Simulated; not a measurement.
# Structural relaxation of a frame of liquid Al2O3 from 3000 K (130 atoms), part 4 of 4

Wanted: the relaxed structure of a frame of liquid Al2O3 from 3000 K (130 atoms) and its electronic structure.

Kohn-Sham DFT, PBE, PAW (set soft_2), plane waves.

The cell: 52 Al and 78 O. The starting topology of bonds comes from the classical model. Sampling is at Γ alone, for a cell whose shortest periodic width is 12 Å.

So far, density (g/cm³): step 4 (structure statistics after relaxation) 2.78.

### Step 6. A changed input

The input is spoilt on purpose; the run shows how that looks.

The cell differs from the one that the last finished run ended in (a 11.656 → 6.168 Å, b 11.656 → 6.168 Å, c 11.656 → 6.168 Å).

Input file input.yaml:

```yaml
crystal:
  lattice:
    - [6.16787544, 0.0, 0.0]
    - [0.0, 6.16787544, 0.0]
    - [0.0, 0.0, 6.16787544]
  atoms:
    [... the 130 atom lines of step 2 ...]
kpoints:
  mp_grid: { grid: [1, 1, 1] }
hamiltonian:
  xc: pbe
scf:
  occupations: { method: fermi_dirac, width: 0.05 }
  max_iter: 60
output:
  forces: true
```

The run is started by

```sh
$ dft run input.yaml --threads 4 --pin off --max-ram 8192MiB --backend cpu --events-out ev --progress --plain --runs-dir out
```

Numbers of over 12 decimals in the logs are rounded to 6 here.

Log:

```text
Engine: dft, x86_64-unknown-linux-gnu
Pseudopotentials: kind: paw
Pseudopotential: Al, paw, valence charge 3, recommended cutoff 420 eV (normal), Al.paw
Pseudopotential: O, paw, valence charge 6, recommended cutoff 420 eV (normal), O.paw
[... 5 lines on functional and potentials left out ...]
Crystal: 130 atoms, lattice volume = 234.643 Å³
Basis set: ecut = 420 eV, 4625 PW (Γ), exchange–correlation on 90×90×90 points (8 copies of the dense FFT grid, shifted against one another)
Bands: 442, of which v1, the nominal top of the filled ones, is band 312 counted from 1 (311 counted from 0)
Symmetry: 1 space group operations
Space group: P1 (ITA 1), of the structure as read, at distance tolerance 6.2e-5 Å
k-points: 1
[... 5 lines on functional and potentials left out ...]
Initial density: superposition of atomic densities (neutral atoms: chi_scale 0, normalization atom), corrected by the library's trained network
Initial wavefunctions: pseudopotential atomic-orbital guess
Functional: x = pbe(κ = 0.804, μ = 0.219515), c = pbe(β = 0.066725)
SCF iter   1: F=—  HF=-135169.251094 eV  |F-HF|=—  |Δ(HF+E_count)|=         —  Δρ=6.48e0  dr2=2.93e5  ethr=1.77e-3  ⟨swp⟩=81.0  Hψ=20242  notcnv=5  defer=220
preconditioner: auto → LDOS  [insulator: Δε(μ)=0.136 eV  Ē_g=44.738 eV  σ=0.050 eV  W_gap=0.59  n_scr=122 (ndim 8)  ℏωp=42.8 eV  f_vac=0.231  D(μ)=13.01/eV (n_scr^D=122)  ε∞_Penn≈1.9  β→1.0]
SCF iter   2: F=—  HF=-288644.545904 eV  |F-HF|=—  |Δ(HF+E_count)|=    1.53e5  Δρ=9.20e0  dr2=7.54e5  ethr=1.77e-3  ⟨swp⟩=46.0  Hψ=18323  notcnv=66  defer=128  recentre
preconditioner: auto → Resta (q_TF=auto, 3.211 Å⁻¹)  ε∞=1.0  [insulator: Δε(μ)=1.225 eV  Ē_g=416.920 eV  σ=0.050 eV  W_gap=1.00  n_scr=122 (ndim 8)  ℏωp=28.5 eV  f_vac=0.316  D(μ)=0.00/eV (n_scr^D=0)  ε∞_Penn≈1.0  vacuum switching on, ρ_ref=1.3e1 e/Å³  β→0.5]
SCF iter   3: F=—  HF=-84779.323813 eV  |F-HF|=—  |Δ(HF+E_count)|=    2.04e5  Δρ=3.56e0  dr2=1.17e5  ethr=1.77e-3  ⟨swp⟩=46.0  Hψ=18346  notcnv=178  defer=130
SCF iter   4: F=—  HF=-67839.071732 eV  |F-HF|=—  |Δ(HF+E_count)|=    1.69e4  Δρ=2.57e0  dr2=3.77e4  ethr=1.77e-3  ⟨swp⟩=46.0  Hψ=17778  notcnv=98  defer=48
automatic band count: iteration 4 solves 361 bands in place of 442: the levels show a gap, and the empty bands left out lie too high to hold charge; the band table lists the bands solved (type scf.n_extra_bands for more)
SCF iter   5: F=—  HF=-63354.900389 eV  |F-HF|=—  |Δ(HF+E_count)|=    4.48e3  Δρ=1.50e0  dr2=4.33e3  ethr=1.77e-3  ⟨swp⟩=46.0  Hψ=12802  notcnv=6  defer=48
SCF iter   6: F=—  HF=-62158.956739 eV  |F-HF|=—  |Δ(HF+E_count)|=    1.20e3  Δρ=8.62e-1  dr2=2.74e3  ethr=1.77e-3  ⟨swp⟩=46.0  Hψ=10629  notcnv=11  defer=47
SCF iter   7: F=—  HF=-61914.524021 eV  |F-HF|=—  |Δ(HF+E_count)|=    2.44e2  Δρ=6.47e-1  dr2=1.77e3  ethr=1.77e-3  ⟨swp⟩=38.0  Hψ=10390  notcnv=0  defer=47
SCF iter   8: F=—  HF=-61693.261920 eV  |F-HF|=—  |Δ(HF+E_count)|=    2.21e2  Δρ=3.32e-1  dr2=1.80e2  ethr=1.77e-3  ⟨swp⟩=23.0  Hψ=6757  notcnv=0  defer=46
SCF iter   9: F=—  HF=-61657.624971 eV  |F-HF|=—  |Δ(HF+E_count)|=    3.56e1  Δρ=2.10e-1  dr2=1.15e2  ethr=1.77e-3  ⟨swp⟩=28.0  Hψ=6582  notcnv=0  defer=121
automatic band count: iteration 9 solves 442 bands in place of 361: the levels no longer show a gap clear of their residuals, so the SCF keeps every band
SCF iter  10: F=—  HF=-61646.580610 eV  |F-HF|=—  |Δ(HF+E_count)|=    1.10e1  Δρ=1.33e-1  dr2=6.34e1  ethr=1.77e-3  ⟨swp⟩=13.0  Hψ=3760  notcnv=0  defer=122
[...]
SCF iter  26: F=—  HF=-61631.171386 eV  |F-HF|=—  |Δ(HF+E_count)|=   1.52e-5  Δρ=4.65e-5  dr2=2.74e-6  ethr=5.31e-9  ⟨swp⟩=15.0  Hψ=2297  notcnv=0  defer=122
SCF iter  27: F=—  HF=-61631.171369 eV  |F-HF|=—  |Δ(HF+E_count)|=   1.73e-5  Δρ=3.48e-5  dr2=3.99e-6  ethr=4.39e-10  ⟨swp⟩=23.0  Hψ=4124  notcnv=0  defer=122
SCF iter  28: F=—  HF=-61631.171368 eV  |F-HF|=—  |Δ(HF+E_count)|=   1.29e-7  Δρ=4.51e-5  dr2=5.14e-6  ethr=4.39e-10  ⟨swp⟩=12.0  Hψ=2188  notcnv=0  defer=122
SCF iter  29: F=—  HF=-61631.171368 eV  |F-HF|=—  |Δ(HF+E_count)|=   2.98e-7  Δρ=1.61e-5  dr2=5.37e-7  ethr=4.39e-10  ⟨swp⟩=7.0  Hψ=1612  notcnv=0  defer=122
SCF iter  30: F=-61631.171368 eV  HF=-61631.171368 eV  |F-HF|=1.65e-7  |Δ(HF+E_count)|=   1.43e-8  Δρ=8.09e-6  dr2=1.77e-7  ethr=3.76e-11  ⟨swp⟩=49.0  Hψ=14730  notcnv=0
Error: refused after 30 iterations: one_centre_occupation = 8.89e0 (threshold 2.00e0); read on the Al atom at site 36 (counted from 0), in its partial waves of l = 2. The loop had accepted its state. The figure is how many electrons the atom's PAW partial-wave expansion lays in one spin orbital inside its sphere. [...]
```

Run time: 44 s. Hardware: 4 threads of Intel Xeon Platinum 8488C (Sapphire Rapids), shared host; peak memory 0.72 GiB.

Residual by cycle:

cycle, log10 residual and a bar from the least value:
```
        1        5.5 ##############################
        4        4.6 ############################
        6        3.4 #########################
        9        2.1 ######################
       12        0.9 ###################
       14        0.9 ###################
       17        0.1 #################
       19       -1.3 #############
       22       -3.3 ########
       25       -4.5 ######
       27       -5.4 ###
       30       -6.8
```

No converged result was reached; the numbers in the log don't describe the system.

After 30 cycles the residual stands at 1.8e-7, still falling.

The program's message: “Error: refused after 30 iterations: one_centre_occupation = 8.89e0 (threshold 2.00e0); read on the Al atom at site 36 (counted from 0), in its partial waves of l = 2. The loop had accepted its state. …”

The fault in the input: a lattice far too small (crystal.lattice). The fix is to restore the lattice.

### Step 7. Other settings

This functional strengthens the gradient correction of exchange, which tends to weaken binding against PBE. Changed here: hamiltonian.pseudopotentials.kind = "nc", hamiltonian.xc = "revpbe", scf.mixing.algorithm = "anderson" and scf.mixing.beta = 0.05.

This step: Kohn-Sham DFT, revPBE, norm-conserving pseudopotentials, plane waves.

Input file input.yaml:

```yaml
crystal:
  lattice:
    - [11.6556, 0.0, 0.0]
    - [0.0, 11.6556, 0.0]
    - [0.0, 0.0, 11.6556]
  atoms:
    [... the 130 atom lines of step 2 ...]
kpoints:
  mp_grid: { grid: [1, 1, 1] }
hamiltonian:
  xc: revpbe
  pseudopotentials: { kind: nc }
scf:
  occupations: { method: fermi_dirac, width: 0.05 }
  mixing: { algorithm: anderson, beta: 0.05 }
output:
  forces: true
  stress: true
  populations: true
  dos:
    method: { smearing: { sigma: 0.15 } }
    de: 0.1
    projected: { site_lists: { Al: [Al], O: [O] } }
  eigenvalues: true
```

Log:

```text
[...]
Crystal: 130 atoms, lattice volume = 1583.448 Å³
Basis set: ecut = 1240 eV, 156795 PW (Γ), exchange–correlation on 270×270×270 points (8 copies of the dense FFT grid, shifted against one another)
Bands: 442, of which v1, the nominal top of the filled ones, is band 312 counted from 1 (311 counted from 0)
Symmetry: 1 space group operations
[...]
k-points: 1
[...]
SCF iter   1: F=—  HF=-45156.950402 eV  |F-HF|=—  |Δ(HF+E_count)|=         —  Δρ=1.41e-1  dr2=3.26e2  ethr=3.10e-3  ⟨swp⟩=6.0  Hψ=1990  notcnv=0  defer=44
[...]
SCF iter  38: F=—  HF=-45064.036878 eV  |F-HF|=—  |Δ(HF+E_count)|=   1.62e-7  Δρ=3.99e-6  dr2=1.24e-7  ethr=2.96e-11  ⟨swp⟩=2.0  Hψ=631  notcnv=0  defer=123  κ⁻¹=5.7e-5(r=7)
SCF iter  39: F=-45064.036878 eV  HF=-45064.036878 eV  |F-HF|=3.64e-8  |Δ(HF+E_count)|=   9.85e-8  Δρ=2.71e-6  dr2=8.13e-8  ethr=1.60e-11  ⟨swp⟩=19.0  Hψ=3038  notcnv=0
SCF 1 converged in 39 iterations: F = -45064.036878 eV  dr2 = 8.13e-8
SCF converged after 39 iterations
Stability not checked: this state was not tested for a lower state beside it, because the mixer in use, unlike msr1, does not test its closes by its own steps (another_mixer; see scf.mixing.algorithm and scf.lower_state_search)
Free energy (F): -45064.036878 eV
[...]
Internal energy: -45064.002936 eV  (E = F + TS)
E sigma→0 (E₀):  -45064.019907 eV
Entropy (-TS):   -0.033942 eV (-0.261 meV/atom)
Fermi energy:    5.829258 eV
[...]
Σ components = -45064.036878   (vs F -45064.036878, Δ=0.00e0)
--- Forces (eV/Å), atoms counted from 1 ---
  atom   1  Al     1.89484407     3.09148626    -3.04273958
  atom   2  Al    -3.00746238     3.50132472    -3.01355372
  atom   3  Al    -1.20794374     3.12231617    -3.52648261
  atom   4  Al    -1.64342208     1.86966433     1.55815688
[...]
atom 130  O     -4.73104329    -5.11620202    -5.30541746
  max |Σ_I F_I| component: 8.40e-5 eV/Å
--- Stress (GPa, compression-positive) ---
       12.446163       1.970511      -4.528339
        1.970511       7.510954       1.180599
       -4.528339       1.180599       9.444026
  P = ⅓ Tr σ = 9.8004 GPa (98.004 kbar)
--- Band table (eV) ---
[...]
--- Löwdin populations: 130 sites ---
  site symbol       q [e]
     0     Al      1.7234
     1     Al      1.6742
     2     Al      1.7004
[...]
129      O      6.8427
  spilling = 0.009022 (of n_electrons = 624.000000)
```

Run time: 3.1 min. Hardware: 4 threads; peak memory 7.1 GiB.

The program notes that it cut back its work space to fit the memory limit.

Geometry and reference: those of the single point at the start.

Forces differ from those of the single point at the start by 50 meV/Å r.m.s., 1.7 % of their size; the pressure by +2.1 GPa and the gap by +0.011 eV. It took 8.7 times the reference's time (shared host, so rough).

### Step 8. Outcome

```yaml
energy_change_in_the_relaxation: -508.8 meV/atom
r_m_s_displacement: 0.735 Å
largest_displacement: 1.576 Å
free_energy_per_atom: -556.7696 eV/atom
pressure: -2.004 GPa
r_m_s_force_component: 0.00693 eV/Å
spacing_of_highest_filled_and_lowest_empty_level: 2.865 eV
wall_time_of_the_5_dft_runs: 8.7 min
```

What this shows: Relaxation lowers the energy by 509 meV/atom and moves atoms by 0.73 Å r.m.s.; the r.m.s. force component goes from 2.9 to 0.0069 eV/Å, the pressure goes from 7.7 to -2.0 GPa, and the gap from 0.310 to 2.86 eV. By the final cutoffs 17 of 220 bonded pairs parted and 26 joined. From the first step to the last the energy fell by 66.141 eV, and the largest move was 1.58 Å (Al22). The O-Al bonds go from 1.869 Å (spread 0.226) to 1.844 Å (spread 0.097), and their number from 220 to 229. Counting bonds as in the table, 62 % of Al atoms have 4 and 78 % of O atoms have 3 bonded neighbours. 14 % of the oxygens bridge two formers (Al) and 0 % are non-bridging; 78 % join three; 8 % join four. Between filled and empty levels lie 2.86 eV (at Γ alone); a semilocal functional tends to put such gaps too low. In a disordered cell it changes from sample to sample and from frame to frame.

Caveats: The starting topology of bonds comes from the classical model; in DFT 17 of its 220 bonded pairs passed out of the cutoffs and 26 came within them. The stress is far from hydrostatic: its diagonal is 1.0, -4.3, -2.8 GPa, compression counted positive. The pressure of -2.0 GPa means that a free cell would contract at this level.

[Logs are printed without paths, hosts, clocks, repeated set-up lines and the standing remarks that a program may print on its own settings, such as how far it seeks lower states.]

[Hosts, paths, dates, database ids (printed as entryN), source tags and the programs' standing remarks are cut or masked in the printed files.]
